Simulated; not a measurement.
Computed results, one entry a study.

```xyz
3
Lattice="3.141 0.000 0.000 -1.570 2.720 0.000 0.000 0.000 20.954" Properties=species:S:1:pos:R:3 subject="1T-VS2 monolayer in a perpendicular field" method="plane-wave DFT, PBE-D3(BJ), built-in PAW (set soft_1); PAW set soft_1 (and 1 further level or step)" program="unnamed code" settings_of_one_run="cutoff 420 eV, 18×18×1 k-mesh, smearing width 0.02585 eV, collinear spin, 1 layers, stack 1T-VS2 monolayer, PAW set soft 1, starting moments -0.01 0.19 -0.01 μB" cost="4 runs, 2.1 min in all on 2 threads of Arm Neoverse V1, shared host (the runs of this entry)" notes="The run is spin-polarised, with a total moment of 0.40 μB a cell (absolute 0.51). The program’s warnings: xc potential rough in thin density." gap_without_field="none" work_function_upper_face="5.44 eV" equivalent_conductor_thickness_atoms_held="5.00 Å"
S     1.570    0.907    9.000
V     0.000    0.000   10.477
S     0.000    1.813   11.954
```

[Logs are printed without paths, hosts, clocks, repeated set-up lines and the standing remarks that a program may print on its own settings, such as how far it seeks lower states.]

[Hosts, paths, dates, database ids (printed as entryN), source tags and the programs' standing remarks are cut or masked in the printed files.]

[Maps of the electrostatic potential energy from the program leave out the sawtooth potential of an applied field or a dipole correction, so their vacuum need not be flat; planar profiles and work functions include it.]
